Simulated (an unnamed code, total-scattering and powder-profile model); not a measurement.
## Local structure from G(r)

The sample is crystalline AgRuS2. Simulated PDF in the usual small-box form: Gaussian pair peaks weighted by bi bj/⟨b⟩² (atomic numbers for X-rays), the baseline −4πρ₀r, resolution damping and a Fourier cut at Qmax. Settings: X-ray weights (bi = Z), Uiso Ag 0.0055, Ru 0.0075, S 0.0103 Å², Qmax 24 Å⁻¹, Qdamp 0.03 Å⁻¹, Qbroad 0.017 Å⁻¹, δ₂ 0 Å², r up to 12.0 Å.

r in Å, G in Å⁻²: 0.90 -0.6, 1.00 -0.7, 1.10 -0.7, 1.20 -0.8, 1.30 -0.9, 1.40 -0.9, 1.50 -1.0, 1.60 -1.1, 1.70 -1.1, 1.80 -1.2, 1.90 -1.2, 2.00 -1.2, 2.10 -0.8, 2.20 0.0, 2.30 0.7, 2.40 0.9, 2.50 0.8, 2.60 0.3, 2.70 -0.7, 2.80 -1.3, 2.90 -0.8, 3.00 0.5, 3.10 0.7, 3.20 -0.6, 3.30 -1.4, 3.40 -0.6, 3.50 0.2, 3.60 -0.1, 3.70 -0.4, 3.80 -0.1, 3.90 -0.3, 4.00 -0.5, 4.10 2.1, 4.20 5.7, 4.30 5.5, 4.40 1.9, 4.50 0.0, 4.60 0.6, 4.70 0.5, 4.80 -1.1, 4.90 -2.1, 5.00 -2.0, 5.10 -1.8, 5.20 -1.8, 5.30 -1.9, 5.40 -2.0, 5.50 -2.3, 5.60 -2.7, 5.70 -2.9, 5.80 -2.5, 5.90 -0.6, 6.00 2.9, 6.10 4.7, 6.20 3.4, 6.30 1.6, 6.40 2.2, 6.50 3.5, 6.60 2.3, 6.70 -0.6, 6.80 -2.3, 6.90 -1.6, 7.00 0.0, 7.10 -0.3, 7.20 -2.4, 7.30 -3.5, 7.40 -2.9, 7.50 -1.0, 7.60 1.9, 7.70 4.2, 7.80 4.3, 7.90 1.9, 8.00 -1.3, 8.10 -2.7, 8.20 -2.2, 8.30 -1.0, 8.40 1.0, 8.50 3.0, 8.60 3.3, 8.70 1.5, 8.80 -1.5, 8.90 -3.7, 9.00 -4.2, 9.10 -3.1, 9.20 -0.9, 9.30 0.7, 9.40 0.4, 9.50 -0.3, 9.60 -0.5, 9.70 0.2, 9.80 2.8, 9.90 5.4, 10.00 3.8, 10.10 -0.8, 10.20 -3.5, 10.30 -2.5, 10.40 0.4, 10.50 2.1, 10.60 1.5, 10.70 1.2, 10.80 2.1, 10.90 1.1, 11.00 -2.1, 11.10 -4.9, 11.20 -5.9, 11.30 -4.6, 11.40 -1.8, 11.50 1.6, 11.60 4.1, 11.70 3.8, 11.80 1.4

Q: Which pairs make the first peaks, at what distances and how many?

| maximum (Å) | G (Å⁻²) | heaviest pairs near it |
| --- | --- | --- |
| 2.44 | 0.9 | Ag–S 2.550 Å, 4 per Ag on average; Ru–S 2.302 Å, 4 per Ru on average |
| 3.06 | 0.8 | Ag–Ag 3.064 Å, 2 per Ag on average; Ru–Ru 3.064 Å, 2 per Ru on average; S–S 3.064 Å, 2 per S on average |
| 3.52 | 0.2 | Ag–Ag 3.511 Å, 2 per Ag on average; Ru–Ru 3.511 Å, 2 per Ru on average; S–S 3.511 Å, 2 per S on average |
| 4.25 | 6.2 | Ag–Ru 4.227 Å, 8 per Ag on average; Ag–S 4.339 Å, 8 per Ag on average |

Weights bi bj/⟨b⟩² an atom pair: Ag–Ag 2.34, Ag–Ru 2.19, Ag–S 0.80, Ru–Ru 2.05, Ru–S 0.74, S–S 0.27.

Further pairs under 3.3 Å, not among the heaviest above: S–S 2.979 Å, 1 per S.

Some elements scatter nearly alike (Ag and Ru), so their split among the neighbours comes from the model, not from G(r).

Below the shortest distance G follows −4πρ₀r with ρ₀ = 0.0527 Å⁻³, a slope of -0.662 Å⁻³. The cut at Qmax adds ripples of period 2π/Qmax = 0.26 Å.

The structure:

Space group Pmmm (no. 47), a = 3.0644 Å, b = 3.5106 Å, c = 7.0547 Å.

```csv
site,atom,x,y,z
1h,Ag,1/2,1/2,1/2
1a,Ru,0,0,0
2r,S,0,1/2,0.7889
```

The structure is made up (other elements in a known structure type) and was relaxed with DFT (PBE) in that symmetry; it need not be stable.

Measured cost: 6.2 s on 4 threads of AMD EPYC 9R45 (Zen 5), shared host (unnamed code, cell relaxation, PBE, AgRuS2, 4 atoms, k-mesh 8×7×4, cutoff 420 eV).

[Logs are printed without paths, hosts, clocks, repeated set-up lines and the standing remarks that a program may print on its own settings, such as how far it seeks lower states.]

[A formula made up here can match a known compound.]
